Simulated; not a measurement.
# Simulated STM of Cu(111)-(2x1)-Tl surface alloy

Wanted: filled- and empty-state images of Cu(111)-(2x1)-Tl surface alloy.

Calculated with an electronic-structure code; plane-wave DFT, PBE, built-in PAW, in the first sound run; inputs show where later runs differ.

### 1. The starting structure

The cell holds 8 atoms: 7 Cu and 1 Tl. Its edges and angles: a = 5.105 Å, b = 2.553 Å, c = 23.761 Å, α = 90.0°, β = 90.0°, γ = 60.0°. Vacuum lies along c.

Coordinates:

```cif
data_structure
_symmetry_space_group_name_H-M 'P 1'
_symmetry_Int_Tables_number 1
_cell_length_a 5.1053
_cell_length_b 2.5527
_cell_length_c 23.7607
_cell_angle_alpha 90.000
_cell_angle_beta 90.000
_cell_angle_gamma 60.000
_cell_volume 268.17
loop_
_atom_site_label
_atom_site_type_symbol
_atom_site_fract_x
_atom_site_fract_y
_atom_site_fract_z
_atom_site_occupancy
Cu1 Cu 0.00000 0.00000 0.35773 1
Cu2 Cu 0.50000 0.00000 0.35773 1
Cu3 Cu 0.16667 0.33333 0.44545 1
Cu4 Cu 0.66667 0.33333 0.44545 1
Cu5 Cu 0.33333 0.66667 0.53317 1
Cu6 Cu 0.83333 0.66667 0.53317 1
Cu7 Cu 0.00000 0.00000 0.62089 1
Tl8 Tl 0.50000 0.00000 0.64227 1
```

### 2. Relaxing the slab

The structure is relaxed first, because levels and dipoles at a surface follow the positions of the outer atoms.

Input file input.yaml:

```yaml
crystal:
  lattice:
    - [5.1053109602, 0.0, 0.0]
    - [1.27632774, 2.2106644929, 0.0]
    - [0.0, 0.0, 23.7607034153]
  atoms:
    - { symbol: Cu, position: [0.0, 0.0, 0.357733517] }
    - { symbol: Cu, position: [0.5, 0.0, 0.357733517] }
    - { symbol: Cu, position: [0.16666667, 0.33333333, 0.4454512262] }
    - { symbol: Cu, position: [0.66666667, 0.33333333, 0.4454512262] }
    - { symbol: Cu, position: [0.33333333, 0.66666667, 0.5331689354] }
    - { symbol: Cu, position: [0.83333333, 0.66666667, 0.5331689354] }
    - { symbol: Cu, position: [0.0, 0.0, 0.6208866445] }
    - { symbol: Tl, position: [0.5, 0.0, 0.642266483] }
kpoints:
  mp_grid: { grid: [6, 12, 1] }
hamiltonian:
  xc: pbe
scf:
  occupations: { method: fermi_dirac, width: 0.1 }
  convergence: { dr2_threshold: 1.0e-08 }
efield:
  axis: 3
  dipole_correction: true
  ramp_position: 0.97
  ramp_width: 0.06
relax:
  f_tol: 0.015
  max_steps: 90
  constraints: [{ sites: [0, 1, 2, 3] }]
output:
  write_potential: true
  write_density: true
  volumetric_format: npy
```

On the command line:

```console
> dft run input.yaml --threads 4 --pin off --max-ram 6144MiB --backend cpu --events-out ev --progress --plain --runs-dir out
```

Numbers of over 12 decimals in the logs are rounded to 6 here.

Output:

```text
Engine: dft, aarch64-unknown-linux-gnu
Pseudopotentials: kind: paw
Pseudopotential: Cu, paw, valence charge 19, recommended cutoff 420 eV (normal), Cu.paw
Pseudopotential: Tl, paw, valence charge 13, recommended cutoff 420 eV (normal), Tl.paw
Functional definition: PBE
  parameter kappa = 0.804
  parameter beta = 0.066725
  exchange = pbe_x(kappa = kappa, mu = beta*pi^2/3)
  correlation = pbe_c(beta = beta)
Crystal: 8 atoms, lattice volume = 268.166 Å³
Basis set: ecut = 420 eV, 5317 PW (Γ), exchange–correlation on 72×36×320 points (8 copies of the dense FFT grid, shifted against one another)
Bands: 88, of which v1, the nominal top of the filled ones, is band 73 counted from 1 (72 counted from 0)
Symmetry: 2 space group operations
Space group: Pm (ITA 6), of the structure as read, at distance tolerance 6.4e-5 Å
k-points: 25 of 72 (time reversal used)
Non-local potential: Cu, projectors of the file, l = 0: 3, l = 1: 2, l = 2: 3, l = 3: 1
Non-local potential: Tl, projectors of the file, l = 0: 2, l = 1: 2, l = 2: 2, l = 3: 1
PAW form: soft (Blöchl's): semilocal exchange-correlation on the pseudo side does not see the compensation charge
PAW one-centre angular grid: Cu, 590 points (default); XC on 64 Gauss nodes
PAW one-centre angular grid: Tl, 590 points (default); XC on 64 Gauss nodes
Initial density: superposition of atomic densities (neutral atoms: chi_scale 0, normalization atom), corrected by the library's trained network
Initial wavefunctions: pseudopotential atomic-orbital guess
Functional: x = pbe(κ = 0.804, μ = 0.219515), c = pbe(β = 0.066725)
SCF iter   1: F=—  HF=-57817.732937 eV  |F-HF|=—  |Δ(HF+E_count)|=         —  Δρ=3.21e-3  dr2=3.13e-1  ethr=1.77e-3  p=0.065 e·Å  D=4.37e-2 V/Å  ΔV_dip=-1.04 eV  dr2_dipole=1.05e-1  V_vac-E_F(+/−)=3.70/4.74 eV  ⟨swp⟩=7.6  Hψ=9842  notcnv=0  defer=85
efield: sawtooth ramp at fractional position 0.9700 (set: `efield.ramp_position`, or a place that a band, a saddle search or an elastic batch's reference lends), width 0.0600; the density the first Hamiltonian is built on has a dipole p = 0.065 e·Å; the dipole correction subtracts the counter field D = 4.37e-2 V/Å, which shifts the + side's vacuum level by -1.04 eV against the − side's; the planar-averaged density in the ramp window peaks in size at 4.4e-5 e/Å³
preconditioner: auto → LDOS  [metal: Δε(μ)=0.018 eV  Ē_g=9.173 eV  σ=0.100 eV  W_gap=0.04  n_scr=50 (ndim 8)  ℏωp=21.5 eV  f_vac=0.585  D(μ)=3.44/eV (n_scr^D=20)  β→1.0]
SCF iter   2: F=—  HF=-57817.726917 eV  |F-HF|=—  |Δ(HF+E_count)|=   6.02e-3  Δρ=2.74e-3  dr2=2.34e-2  ethr=2.14e-4  p=0.063 e·Å  D=4.24e-2 V/Å  ΔV_dip=-1.01 eV  dr2_dipole=1.87e-4  V_vac-E_F(+/−)=3.93/4.94 eV  ⟨swp⟩=2.5  Hψ=2773  notcnv=0  defer=131
SCF iter   3: F=—  HF=-57817.725435 eV  |F-HF|=—  |Δ(HF+E_count)|=   1.48e-3  Δρ=2.25e-3  dr2=9.42e-3  ethr=1.60e-5  p=0.061 e·Å  D=4.12e-2 V/Å  ΔV_dip=-0.98 eV  dr2_dipole=3.66e-4  V_vac-E_F(+/−)=3.89/4.87 eV  ⟨swp⟩=2.8  Hψ=4331  notcnv=0  defer=131
SCF iter   4: F=—  HF=-57817.724080 eV  |F-HF|=—  |Δ(HF+E_count)|=   1.36e-3  Δρ=8.81e-4  dr2=2.93e-3  ethr=6.45e-6  p=0.062 e·Å  D=4.19e-2 V/Å  ΔV_dip=-0.99 eV  dr2_dipole=3.07e-4  V_vac-E_F(+/−)=3.89/4.89 eV  ⟨swp⟩=2.0  Hψ=3343  notcnv=0  defer=131
SCF iter   5: F=—  HF=-57817.723871 eV  |F-HF|=—  |Δ(HF+E_count)|=   2.09e-4  Δρ=2.26e-4  dr2=3.16e-4  ethr=2.01e-6  p=0.062 e·Å  D=4.18e-2 V/Å  ΔV_dip=-0.99 eV  dr2_dipole=3.24e-5  V_vac-E_F(+/−)=3.90/4.89 eV  ⟨swp⟩=2.1  Hψ=2997  notcnv=0  defer=131
SCF iter   6: F=—  HF=-57817.723915 eV  |F-HF|=—  |Δ(HF+E_count)|=   4.35e-5  Δρ=2.35e-4  dr2=1.32e-4  ethr=2.16e-7  p=0.062 e·Å  D=4.17e-2 V/Å  ΔV_dip=-0.99 eV  dr2_dipole=1.54e-6  V_vac-E_F(+/−)=3.90/4.89 eV  ⟨swp⟩=2.0  Hψ=3054  notcnv=0  defer=131
SCF iter   7: F=—  HF=-57817.723876 eV  |F-HF|=—  |Δ(HF+E_count)|=   3.89e-5  Δρ=3.45e-5  dr2=7.24e-6  ethr=9.01e-8  p=0.062 e·Å  D=4.17e-2 V/Å  ΔV_dip=-0.99 eV  dr2_dipole=2.15e-8  V_vac-E_F(+/−)=3.90/4.89 eV  ⟨swp⟩=2.0  Hψ=2978  notcnv=0  defer=131
SCF iter   8: F=—  HF=-57817.723974 eV  |F-HF|=—  |Δ(HF+E_count)|=   9.82e-5  Δρ=1.80e-5  dr2=7.20e-7  ethr=4.96e-9  p=0.062 e·Å  D=4.17e-2 V/Å  ΔV_dip=-0.99 eV  dr2_dipole=5.51e-9  V_vac-E_F(+/−)=3.90/4.89 eV  ⟨swp⟩=2.0  Hψ=3232  notcnv=0  defer=127
SCF iter   9: F=—  HF=-57817.723975 eV  |F-HF|=—  |Δ(HF+E_count)|=   7.88e-7  Δρ=6.10e-6  dr2=7.71e-8  ethr=4.93e-10  p=0.062 e·Å  D=4.17e-2 V/Å  ΔV_dip=-0.99 eV  dr2_dipole=1.62e-11  V_vac-E_F(+/−)=3.90/4.89 eV  ⟨swp⟩=2.0  Hψ=3301  notcnv=0  defer=124
SCF iter  10: F=—  HF=-57817.723975 eV  |F-HF|=—  |Δ(HF+E_count)|=   4.59e-7  Δρ=3.94e-6  dr2=3.13e-8  ethr=5.28e-11  p=0.062 e·Å  D=4.17e-2 V/Å  ΔV_dip=-0.99 eV  dr2_dipole=7.07e-10  V_vac-E_F(+/−)=3.90/4.89 eV  ⟨swp⟩=2.8  Hψ=4143  notcnv=0  defer=124
SCF iter  11: F=-57817.723975 eV  HF=-57817.723975 eV  |F-HF|=4.92e-8  |Δ(HF+E_count)|=   1.00e-7  Δρ=1.77e-6  dr2=9.27e-9  ethr=6.85e-12  p=0.062 e·Å  D=4.17e-2 V/Å  ΔV_dip=-0.99 eV  dr2_dipole=7.70e-10  V_vac-E_F(+/−)=3.90/4.89 eV  ⟨swp⟩=7.9  Hψ=15281  notcnv=0
SCF 1 converged in 11 iterations: F = -57817.723975 eV  dr2 = 9.27e-9
  greatest PAW one-centre occupation: 1.000 electrons in one spin orbital (limit 2), on the Cu atom at site 6 (counted from 0), in its partial waves of l = 0
relax step   1: F+E_penalty+E_count = -57817.72397532 eV  Δ(F+E_penalty+E_count) = +0.000e0 eV  max|allowed force component| = 9.560e-1 eV/Å  Δτ_max = 0.0000 Å  (11 SCF iters, accepted)
Initial density: handed on by an earlier stage of this run
Initial wavefunctions: those handed on with the density
iter 1 solved again at ethr=1.01e-5 eV; its pass at ethr=3.10e-3 eV (dr2=1.48e-2 eV) is discarded
SCF iter   1: F=—  HF=-57817.877715 eV  |F-HF|=—  |Δ(HF+E_count)|=         —  Δρ=3.58e-3  dr2=1.35e-2  ethr=1.01e-5  p=0.062 e·Å  D=4.17e-2 V/Å  ΔV_dip=-0.99 eV  dr2_dipole=4.36e-4  V_vac-E_F(+/−)=3.90/4.89 eV  ⟨swp⟩=2.7  Hψ=9748  notcnv=0  defer=101
efield: sawtooth ramp at fractional position 0.9700 (set: `efield.ramp_position`, or a place that a band, a saddle search or an elastic batch's reference lends), width 0.0600; the density the first Hamiltonian is built on has a dipole p = 0.062 e·Å; the dipole correction subtracts the counter field D = 4.17e-2 V/Å, which shifts the + side's vacuum level by -0.99 eV against the − side's; the planar-averaged density in the ramp window peaks in size at 2.1e-5 e/Å³
preconditioner: auto → LDOS  [metal: Δε(μ)=0.016 eV  Ē_g=9.170 eV  σ=0.100 eV  W_gap=0.04  n_scr=50 (ndim 8)  ℏωp=21.5 eV  f_vac=0.578  D(μ)=3.47/eV (n_scr^D=20)  β→1.0]
[...]
SCF iter  12: F=-57817.987808 eV  HF=-57817.987808 eV  |F-HF|=2.40e-8  |Δ(HF+E_count)|=   4.40e-8  Δρ=1.09e-6  dr2=2.82e-9  ethr=6.85e-12  p=0.072 e·Å  D=4.88e-2 V/Å  ΔV_dip=-1.16 eV  dr2_dipole=1.94e-11  V_vac-E_F(+/−)=3.70/4.86 eV  ⟨swp⟩=8.4  Hψ=13170  notcnv=0
SCF 3 converged in 12 iterations: F = -57817.987808 eV  dr2 = 2.82e-9
relax step   3: F+E_penalty+E_count = -57817.98780753 eV  Δ(F+E_penalty+E_count) = -1.111e-1 eV  max|allowed force component| = 2.550e-1 eV/Å  Δτ_max = 0.2000 Å  (12 SCF iters, accepted)
[...]
relax step   4: F+E_penalty+E_count = -57818.01556418 eV  Δ(F+E_penalty+E_count) = -2.776e-2 eV  max|allowed force component| = 6.670e-2 eV/Å  Δτ_max = 0.2000 Å  (10 SCF iters, accepted)
[...]
relax step   5: F+E_penalty+E_count = -57818.01764403 eV  Δ(F+E_penalty+E_count) = -2.080e-3 eV  max|allowed force component| = 1.138e-2 eV/Å  Δτ_max = 0.0608 Å  (9 SCF iters, accepted)
[...]
relax step   6: F+E_penalty+E_count = -57818.01805471 eV  Δ(F+E_penalty+E_count) = -4.107e-4 eV  max|allowed force component| = 1.091e-2 eV/Å  Δτ_max = 0.0383 Å  (9 SCF iters, accepted)
SCF iter   1: F=—  HF=-57818.018512 eV  |F-HF|=—  |Δ(HF+E_count)|=         —  Δρ=7.92e-4  dr2=8.88e-4  ethr=5.64e-6  p=0.074 e·Å  D=5.00e-2 V/Å  ΔV_dip=-1.19 eV  dr2_dipole=3.55e-6  V_vac-E_F(+/−)=3.66/4.85 eV  ⟨swp⟩=4.0  Hψ=6165  notcnv=0  defer=123
efield: sawtooth ramp at fractional position 0.9700 (set: `efield.ramp_position`, or a place that a band, a saddle search or an elastic batch's reference lends), width 0.0600; the density the first Hamiltonian is built on has a dipole p = 0.074 e·Å; the dipole correction subtracts the counter field D = 5.00e-2 V/Å, which shifts the + side's vacuum level by -1.19 eV against the − side's; the planar-averaged density in the ramp window peaks in size at 1.4e-5 e/Å³
preconditioner: auto → LDOS  [metal: Δε(μ)=0.005 eV  Ē_g=8.958 eV  σ=0.100 eV  W_gap=0.01  n_scr=50 (ndim 8)  ℏωp=21.5 eV  f_vac=0.565  D(μ)=3.41/eV (n_scr^D=20)  β→1.0]
SCF iter   2: F=—  HF=-57818.018133 eV  |F-HF|=—  |Δ(HF+E_count)|=   3.79e-4  Δρ=2.50e-4  dr2=2.00e-4  ethr=6.08e-7  p=0.074 e·Å  D=5.00e-2 V/Å  ΔV_dip=-1.19 eV  dr2_dipole=5.23e-6  V_vac-E_F(+/−)=3.66/4.85 eV  ⟨swp⟩=2.2  Hψ=4232  notcnv=0  defer=123
SCF iter   3: F=—  HF=-57818.018067 eV  |F-HF|=—  |Δ(HF+E_count)|=   6.52e-5  Δρ=1.68e-4  dr2=4.66e-5  ethr=1.37e-7  p=0.074 e·Å  D=5.00e-2 V/Å  ΔV_dip=-1.19 eV  dr2_dipole=2.12e-7  V_vac-E_F(+/−)=3.66/4.85 eV  ⟨swp⟩=2.5  Hψ=3787  notcnv=0  defer=123
SCF iter   4: F=—  HF=-57818.018080 eV  |F-HF|=—  |Δ(HF+E_count)|=   1.24e-5  Δρ=1.04e-4  dr2=1.77e-5  ethr=3.19e-8  p=0.074 e·Å  D=5.00e-2 V/Å  ΔV_dip=-1.19 eV  dr2_dipole=2.63e-7  V_vac-E_F(+/−)=3.66/4.85 eV  ⟨swp⟩=2.8  Hψ=4069  notcnv=0  defer=123
SCF iter   5: F=—  HF=-57818.018080 eV  |F-HF|=—  |Δ(HF+E_count)|=   2.17e-7  Δρ=3.81e-5  dr2=2.57e-6  ethr=1.22e-8  p=0.074 e·Å  D=5.00e-2 V/Å  ΔV_dip=-1.19 eV  dr2_dipole=5.69e-8  V_vac-E_F(+/−)=3.66/4.85 eV  ⟨swp⟩=2.0  Hψ=2910  notcnv=0  defer=123
SCF iter   6: F=—  HF=-57818.018118 eV  |F-HF|=—  |Δ(HF+E_count)|=   3.74e-5  Δρ=1.97e-5  dr2=6.59e-7  ethr=1.76e-9  p=0.074 e·Å  D=5.00e-2 V/Å  ΔV_dip=-1.19 eV  dr2_dipole=1.80e-8  V_vac-E_F(+/−)=3.66/4.85 eV  ⟨swp⟩=2.0  Hψ=3220  notcnv=0  defer=123
SCF iter   7: F=—  HF=-57818.018118 eV  |F-HF|=—  |Δ(HF+E_count)|=   7.03e-8  Δρ=4.52e-6  dr2=3.99e-8  ethr=4.51e-10  p=0.074 e·Å  D=5.00e-2 V/Å  ΔV_dip=-1.19 eV  dr2_dipole=1.58e-9  V_vac-E_F(+/−)=3.66/4.85 eV  ⟨swp⟩=2.0  Hψ=2998  notcnv=0  defer=123
SCF iter   8: F=-57818.018118 eV  HF=-57818.018118 eV  |F-HF|=1.70e-8  |Δ(HF+E_count)|=   2.05e-8  Δρ=1.18e-6  dr2=2.64e-9  ethr=6.85e-12  p=0.074 e·Å  D=5.00e-2 V/Å  ΔV_dip=-1.19 eV  dr2_dipole=1.14e-10  V_vac-E_F(+/−)=3.66/4.85 eV  ⟨swp⟩=9.6  Hψ=15112  notcnv=0
SCF 7 converged in 8 iterations: F = -57818.018118 eV  dr2 = 2.64e-9
relax step   7: F+E_penalty+E_count = -57818.01811755 eV  Δ(F+E_penalty+E_count) = -6.284e-5 eV  max|allowed force component| = 5.568e-3 eV/Å  Δτ_max = 0.0164 Å  (8 SCF iters, accepted)
NSCF: frozen V_eff on 25 k-points
the band table was solved once a step of the walk had ended and its energy, with any forces and stress, was formed, with the checks that follow a solve (11454 applications of the Hamiltonian). They found nothing against the state; the energy, forces and stress were not computed again (output.eigenvalues in the input reference)
WARN: The output density's exchange-correlation potential varies sharply where the density is thin. Do not read a vacuum level from v_tot or v_xc, or from such a field of the output density. On a cell that repeats whose density bears no net charge and no dipole along the vacuum's axis use v_es (v_loc + v_h of the components); under efield.dipole_correction with no amplitude use v_es + v_field, which holds any externa [...]
SCF converged after 8 iterations
Free energy (F): -57818.018118 eV
Harris-Foulkes:  -57818.018118 eV  (|F-HF|=1.70e-8)
Internal energy: -57817.911043 eV  (E = F + TS)
E sigma→0 (E₀):  -57817.964580 eV
Entropy (-TS):   -0.107075 eV (-13.384 meV/atom)
Fermi energy:    3.791042 eV
Dipole field:    D = 0.049959 V/Å  (p = 0.074039 e·Å, saw-weighted, corrected)
Work function:   Φ+ = 3.6588 eV   Φ− = 4.8459 eV
Levels:          The Fermi level and band energies are counted from a zero that moves with the ramp; work functions are not
--- Per-component energies (eV) ---
  E_band       = -4310.205671
  E_kinetic    = 2435.433158
  E_local      = -311284.430450  (includes V_loc(G=0)·N_el)
  E_nonlocal   = 3053.742951
  E_hartree    = 152941.296915
  E_xc         = -854.488329
  E_vxc        = -947.049498  (∫ρ·V_xc dr)
  E_paw        = -21813.790516  (= ΣΔE_a)
  E_vpaw       = -3452.637470  (= ΣTr[D̂ρ^β])
  E_aug_tail   = 0.001918  (compensation charges beyond the density's cutoff)
  E_efield     = 0.001849  (sawtooth field / dipole correction)
  E_vefield    = 2.131883  (∫n·V_field dr)
  E_ewald      = 117704.321461
  E_smearing   = -0.107075  (= −TS)
  E_closure    = 0.000000  (closes the sum)
  Σ components = -57818.018118   (vs F -57818.018118, Δ=0.00e0)
--- Forces (eV/Å), atoms counted from 1 ---
  atom   1  Cu     0.00145579    -0.00084050     0.00463949
  atom   2  Cu    -0.00815147     0.00470625    -0.00084837
  atom   3  Cu     0.06569982    -0.03793181     0.05576063
  atom   4  Cu    -0.05886708     0.03398692    -0.05549488
  atom   5  Cu    -0.00043387     0.00025049     0.00239173
  atom   6  Cu    -0.00058840     0.00033971    -0.00556839
  atom   7  Cu    -0.00133263     0.00076939     0.00060644
  atom   8  Tl     0.00220592    -0.00127359    -0.00147767
  max |Σ_I F_I| component: 1.19e-5 eV/Å
--- Band table (eV; the first three rows and the last of 25) ---
  k-point 0: bands = [... 69 lower, 2.2407, 2.3382, 2.4947, 3.0041, 3.2491, 4.2017, 4.7697, 5.0744, ... 11 higher]
  k-point 1: bands = [... 69 lower, 2.1988, 2.2453, 2.3452, 3.2704, 3.4972, 3.9916, 4.8734, 5.2755, ... 11 higher]
  k-point 2: bands = [... 69 lower, 2.1990, 2.3000, 2.6087, 3.3551, 3.8696, 4.3339, 5.0154, 6.0046, ... 11 higher]
  k-point 24: bands = [... 69 lower, 2.8457, 3.7487, 3.8154, 4.7257, 4.8722, 6.3879, 6.9347, 8.4796, ... 11 higher]
--- Relaxed structure (7 steps of the walk, 7 accepted, 0 SCFs on fresh bases) ---
  F+E_penalty+E_count = -57818.01811755 eV   max|allowed force component| = 5.568e-3 eV/Å
  atoms:
    - { symbol: Cu, position: [0.0, 0.0, 0.357733517] }
    - { symbol: Cu, position: [0.500000, 0.0, 0.357733517] }
    - { symbol: Cu, position: [0.166667, 0.33333333, 0.445451] }
    - { symbol: Cu, position: [0.66666667, 0.33333333, 0.445451] }
    - { symbol: Cu, position: [0.336347, 0.663653, 0.535539] }
    - { symbol: Cu, position: [0.830137, 0.669863, 0.531683] }
    - { symbol: Cu, position: [-0.032338, 0.032338, 0.616821] }
    - { symbol: Tl, position: [0.468472, 0.031528, 0.668412] }
```

Run time: 2.2 min. Hardware: 4 threads of Arm Neoverse V1, shared host; peak memory 1 GiB.

Step by step:

```tsv
step	energy less that of the first step (eV)	largest force component (eV/Å)
1	0.0000	0.9560
2	-0.1527	0.5680
3	-0.2638	0.2550
4	-0.2916	0.0667
5	-0.2937	0.0114
6	-0.2941	0.0109
7	-0.2941	0.0056
```

The run keeps the 2 symmetry operations that it works with, so distortions that break them were not tested.

The atoms that moved most (Å):

```tsv
atom	dx	dy	dz	length
Tl8	-0.121	0.070	0.621	0.637
Cu7	-0.124	0.071	-0.097	0.173
Cu5	0.012	-0.007	0.056	0.058
Cu6	-0.012	0.007	-0.035	0.038
```

This step gave:

- energy at zero smearing: -57817.9646 eV
- work function, upper face: 3.659 eV
- work function, lower face: 4.846 eV
- dipole along the normal: 0.07404 e·Å
- step between the vacuum levels: -1.187 eV

The relaxation took 7 steps and lowered the energy by 0.29 eV; the largest force on the free atoms ends at 0.0056 eV/Å.

The work function of the upper face is 3.66 eV.

[end of part 1 of 3]

[Logs are printed without paths, hosts, clocks, repeated set-up lines and the standing remarks that a program may print on its own settings, such as how far it seeks lower states.]

[Hosts, paths, dates, database ids (printed as entryN), source tags and the programs' standing remarks are cut or masked in the printed files.]
